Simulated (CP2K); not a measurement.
Cyclopentadiene has these distinct C atoms: C1 (bonded to 2 C and 2 H), C2 (bonded to 2 C and H) and C3 (bonded to 2 C and H).

```xyz
11

C    -0.6282   -0.9286    0.0612
C    -1.0535    0.4568   -0.3368
C     0.0213    1.2813   -0.2750
C     1.1947    0.5155    0.1553
C     0.8367   -0.7769    0.3579
H    -0.8148   -1.6650   -0.7405
H    -1.1909   -1.2988    0.9367
H    -2.0667    0.7267   -0.6229
H     0.0283    2.3450   -0.5062
H     2.1909    0.9334    0.2892
H     1.4822   -1.5894    0.6811
```

Their partial C K spectra (CP2K XAS_TDP, all-electron GAPW, PBEh(45%), aug-cc-pVDZ, TDA, GW2X-corrected core level, no relativity) are given in random order, each times the number of alike atoms.

Gaussian full width 0.5 eV, oscillator strength per eV, alike atoms added, rows of zeros left out:

| E (eV) | curve 1 | curve 2 | curve 3 |
| --- | --- | --- | --- |
| 286.00 | 0.000 | 0.008 | 0.000 |
| 286.25 | 0.000 | 0.077 | 0.000 |
| 286.50 | 0.001 | 0.178 | 0.000 |
| 286.75 | 0.027 | 0.105 | 0.000 |
| 287.00 | 0.122 | 0.016 | 0.000 |
| 287.25 | 0.143 | 0.001 | 0.000 |
| 287.50 | 0.043 | 0.000 | 0.000 |
| 287.75 | 0.003 | 0.000 | 0.000 |
| 289.25 | 0.000 | 0.002 | 0.000 |
| 289.50 | 0.001 | 0.015 | 0.000 |
| 289.75 | 0.014 | 0.030 | 0.003 |
| 290.00 | 0.059 | 0.016 | 0.014 |
| 290.25 | 0.076 | 0.004 | 0.017 |
| 290.50 | 0.032 | 0.009 | 0.018 |
| 290.75 | 0.012 | 0.015 | 0.039 |
| 291.00 | 0.011 | 0.016 | 0.029 |
| 291.25 | 0.005 | 0.013 | 0.008 |
| 291.50 | 0.007 | 0.012 | 0.002 |
| 291.75 | 0.014 | 0.008 | 0.001 |
| 292.00 | 0.012 | 0.012 | 0.001 |
| 292.25 | 0.011 | 0.034 | 0.001 |
| 292.50 | 0.016 | 0.060 | 0.007 |
| 292.75 | 0.031 | 0.062 | 0.036 |
| 293.00 | 0.042 | 0.052 | 0.076 |
| 293.25 | 0.051 | 0.038 | 0.094 |
| 293.50 | 0.033 | 0.033 | 0.066 |
| 293.75 | 0.025 | 0.036 | 0.018 |
| 294.00 | 0.032 | 0.031 | 0.010 |
| 294.25 | 0.034 | 0.024 | 0.025 |
| 294.50 | 0.041 | 0.013 | 0.031 |
| 294.75 | 0.034 | 0.008 | 0.017 |
| 295.00 | 0.012 | 0.013 | 0.006 |
| 295.25 | 0.006 | 0.016 | 0.004 |
| 295.50 | 0.018 | 0.012 | 0.009 |
| 295.75 | 0.027 | 0.009 | 0.007 |
| 296.00 | 0.021 | 0.009 | 0.004 |

**Question.** Which curve belongs to which atom?

Curve 1: C3 (bonded to 2 C and H), leading line at 287.15 eV (f = 0.042 an atom), ionisation energy 291.79 eV, term value 4.64 eV. Curve 2: C2 (bonded to 2 C and H), leading line at 286.53 eV (f = 0.048 an atom), ionisation energy 291.53 eV, term value 5.00 eV. Curve 3: C1 (bonded to 2 C and 2 H), leading line at 290.14 eV (f = 0.010 an atom), ionisation energy 292.11 eV, term value 1.97 eV. The leading line of an atom is its first one with 35 % of the strongest within 2.5 eV of its lowest line over the strength cut. A line lies at the core ionisation energy, which rises as an atom loses charge to its neighbours or to a π system, less the term value, which is large for a low π* or σ* orbital with weight on that atom.

The run (CP2K, core-level spectrum, PBEh(45%), all-electron, C5H6, 11 atoms, basis aug-cc-pVDZ) took 29 s on 4 threads of Arm Neoverse N1, shared host.

[Banner, clock and machine lines of the logs are left out without a mark of their own.]

[Logs are printed without paths, hosts, clocks, repeated set-up lines and the standing remarks that a program may print on its own settings, such as how far it seeks lower states.]

[Hosts, paths, dates, database ids (printed as entryN), source tags and the programs' standing remarks are cut or masked in the printed files.]
